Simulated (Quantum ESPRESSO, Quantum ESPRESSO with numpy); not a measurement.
# ZnH2 (invented, CdI2 type): polar coupling, polarons and model mobilities, part 2 of 2

Wanted: Fröhlich constants, polaron energies and a first estimate of mobilities in ZnH2 (invented, CdI2 type). The cell was relaxed beforehand at this level; its volume lies 35.0 % under that of the starting entry.

Quantum ESPRESSO 7.5; DFT PBEsol, scalar-relativistic, plane waves, GBRV ultrasoft pseudopotentials.

So far. Step 5 (Linear response at Γ): The three lowest modes stand at up to 22 cm⁻¹ in size, where pure translations would give zero. Step 6 (dynmat.x): The highest mode in this list at Γ, 1138.8 cm⁻¹, is mostly motion of H (100 % of the kinetic energy). The strongest infrared line lies at 419 cm⁻¹ (E_u L_3' I).

### Step 9. Models fed with these numbers

The masses and dielectric data now enter closed formulas: Feynman's polaron for polar coupling, and, with the potentials and the stiffness, relaxation times for acoustic, polar and impurity scattering.

This step: DFT PBEsol, scalar-relativistic, plane waves, GBRV ultrasoft pseudopotentials (Quantum ESPRESSO with numpy post-processing).

Numbers from this step:

| Item | Value |
| --- | --- |
| electron hydrogenic level | 4.94 meV, effective-mass donor or acceptor, conductivity mass and static constant |
| electron bohr radius | 50.7 Å |
| hole hydrogenic level | 8.56 meV, effective-mass donor or acceptor, conductivity mass and static constant |
| hole bohr radius | 29.2 Å |
| Fröhlich estimate of the gap shift | -178 meV, zero-point, weak-coupling estimate |
| Wannier exciton binding | 47.1, 3.13 meV, with eps_inf and with eps_static |

Parabolic valleys; elastic rates added, polar scattering with in-scattering (Rode's ladder). Electrons at 300 K, model:

```tsv
n = N_ionised (cm^-3)	mobility (cm²/Vs)	|S| (uV/K)	conductivity (S/cm)	power factor (uW/cm K²)
1.00e15	975	995	0.156	0.154
1.00e16	964	797	1.55	0.982
1.00e17	912	603	14.6	5.32
1.00e18	746	417	119	20.7
1.00e19	486	231	778	41.5
1.00e20	252	69	4040	19.1
```

Parabolic valleys; elastic rates added, polar scattering with in-scattering (Rode's ladder). Holes at 300 K, model:

```tsv
n = N_ionised (cm^-3)	mobility (cm²/Vs)	|S| (uV/K)	conductivity (S/cm)	power factor (uW/cm K²)
1.00e15	762	1144	0.122	0.16
1.00e16	755	946	1.21	1.08
1.00e17	715	752	11.4	6.47
1.00e18	573	565	91.8	29.3
1.00e19	350	379	560	80.3
1.00e20	210	176	3370	105
```

Isotropic Froehlich model, one effective LO mode; binding, v, w, mass and radius near 0 K, while the mobility takes v and w at 300 K. Polarons, by row:

```tsv
carrier	Froehlich alpha	alpha hw (meV)	Feynman binding energy (meV)	v	w	model mass v²/w² (band masses)	radius (Å)	Hellwarth mobility at 300 K (cm²/Vs)
electron	0.695	81	82.1	3.02	2.86	1.12	27.2	537
hole	0.832	97	98.5	3.04	2.84	1.15	20.7	251
```

300 K, model. Mobility against carriers; values in cm²/Vs:

```tsv
carriers (cm^-3)	electron, mobility	hole, mobility
1.0e15	975	762
1.0e16	964	755
1.0e17	912	715
1.0e18	746	573
1.0e19	486	350
1.0e20	252	210
```

Models at n = N_ionised = 1e16 cm^-3; no intervalley or optical deformation scattering. Table of electron mobility by temperature; values in cm²/Vs:

```tsv
temperature (K)	Hellwarth polaron	acoustic	polar optical	impurity	total
100	1.6e6	9340	2.0e7	90400	7020
150	26500	5080	2.3e5	1.5e5	4320
200	3610	3300	24200	2.1e5	2650
300	537	1800	2460	3.5e5	964
400	218	1170	727	5.0e5	422
500	129	835	335	6.7e5	228
700	72.2	504	132	1.0e6	102
```

Models at n = N_ionised = 1e16 cm^-3; no intervalley or optical deformation scattering. The hole mobility by temperature; values in cm²/Vs:

```tsv
temperature (K)	Hellwarth polaron	acoustic	polar optical	impurity	total
100	7.7e5	12900	9.5e6	59100	8220
150	12400	7030	1.1e5	96900	5280
200	1690	4570	11700	1.4e5	2900
300	251	2490	1180	2.3e5	755
400	102	1610	350	3.4e5	278
500	60.4	1160	161	4.5e5	138
700	33.8	697	63.7	7.0e5	57.7
```

Formulas: α = (e²/4πε₀ħ)(1/ε∞ − 1/ε₀)√(m/2ħω) with the density-of-states mass of one valley; Feynman's variational v and w at temperature (Ōsaka), with Hellwarth's mobility on the conductivity mass; acoustic rate ∝ D² kT g(E)/C; Brooks–Herring impurities; elastic rates added at each energy, and the polar term solved with its in-scattering on Rode's ladder of energies E ± ħω; hydrogenic level 13.6 eV · m/ε₀² on the conductivity mass.

The models took:

| Property | Result |
| --- | --- |
| masses from | DFT PBEsol, scalar-relativistic, plane waves, GBRV ultrasoft pseudopotentials  |
| coupling from | DFT PBEsol, scalar-relativistic, plane waves, GBRV ultrasoft pseudopotentials  |
| ε∞ | 7.422  |
| ε static | 28.79  |
| LO energy | 116.6 meV, effective (Hellwarth-Biaggio B) |
| longitudinal modulus | 86.3 GPa |
| potential reference | deepest semicore band  |
| electron DOS mass | 0.414 m_e, one valley and band |
| electron conductivity mass | 0.301 m_e |
| electron valleys or bands | 2  |
| electron deformation potential | 6.06 eV (0.5 at least) |
| hole DOS mass | 0.593 m_e, one valley and band |
| hole conductivity mass | 0.521 m_e |
| hole valleys or bands | 6  |
| hole deformation potential | 2.99 eV (0.5 at least) |

### Step 10. What came out

```json
{
  "electron polaron": "α = 0.695, binding 82.1 meV, Hellwarth mobility (polar modes) 537 cm²/Vs at 300 K",
  "hole polaron": "α = 0.832, binding 98.5 meV, Hellwarth mobility (polar modes) 251 cm²/Vs at 300 K",
  "electron mobility, model, 300 K, 1e17 cm⁻³": "912 cm²/Vs",
  "hole mobility, model, 300 K, 1e17 cm⁻³": "715 cm²/Vs",
  "electron hydrogenic level": "4.94 meV, effective-mass donor or acceptor, conductivity mass and static constant",
  "electron bohr radius": "50.7 Å",
  "hole hydrogenic level": "8.56 meV, effective-mass donor or acceptor, conductivity mass and static constant",
  "hole bohr radius": "29.2 Å",
  "Fröhlich estimate of the gap shift": "-178 meV, zero-point, weak-coupling estimate",
  "Wannier exciton binding": "47.1, 3.13 meV, with eps_inf and with eps_static"
}
```

**Reading.** Both carriers couple weakly to the polar modes (α under 1), and a band picture holds. The continuum model cannot tell whether a carrier traps itself on a few atoms, as holes do in many halides and oxides. Two models stand side by side: the polaron model dresses the carrier and counts polar modes alone, while the relaxation-time model keeps the bare mass and adds acoustic and impurity scattering, so their mobilities need not agree. Hellwarth's formula also reads low where kT is well under the phonon energy, by about 3kT/2ħω. For electrons at 300 K and 1e16 cm⁻³ the acoustic scattering limits the model's mobility. For holes at 300 K and 1e16 cm⁻³ the polar optical scattering limits the model's mobility. The pressure coefficient in the table follows from the strain along each axis, since pressure strains this cell unevenly. The masses differ strongly by direction, which one averaged mobility hides. These are closed-form models on parabolic, isotropic bands, good for trends. They leave out intervalley, optical deformation and piezoelectric scattering, so where polar coupling is weak the mobilities can be several times too high, for holes up to ten times. Semilocal functionals usually give gaps that are too small, and light masses that are too light along with them. The structure was built on a prototype and is not known to exist; its stability against other structures was not tested. Below cubic symmetry pressure strains the axes unequally, so the pressure coefficient is built from the potentials along the axes and differs from −a/B.

Measured cost of this study's runs, whether or not they are used above (PBEsol, ZnH2, 3 atoms, cutoff 45 Ry), on shared hosts:

| program | run | k-mesh | hardware | runs | wall time |
| --- | --- | --- | --- | --- | --- |
| Quantum ESPRESSO's pw.x | SCF | 9×9×6 | 4 MPI ranks of Intel Xeon Platinum 8375C at 2.90GHz (Ice Lake) | 1 | 5.7 s |
| Quantum ESPRESSO's pw.x | bands at fixed density | – | 4 MPI ranks of Intel Xeon Platinum 8375C at 2.90GHz (Ice Lake) | 1 | 5.5 s |
| Quantum ESPRESSO's ph.x | phonons by linear response | 9×9×6 | 4 MPI ranks of Intel Xeon Platinum 8375C at 2.90GHz (Ice Lake) | 1 | 77 s |
| Quantum ESPRESSO's dynmat.x | zone-centre modes, IR and Raman | 9×9×6 | 1 thread of Intel Xeon Platinum 8375C at 2.90GHz (Ice Lake) | 3 | 0.66 s each |

Each time is that of one step. Some steps read the files of earlier runs, which need not all be listed here.

[Launcher and loader lines and one remark on files are left out of these logs.]

[Logs are printed without paths, hosts, clocks, repeated set-up lines and the standing remarks that a program may print on its own settings, such as how far it seeks lower states.]

[Hosts, paths, dates, database ids (printed as entryN), source tags and the programs' standing remarks are cut or masked in the printed files.]
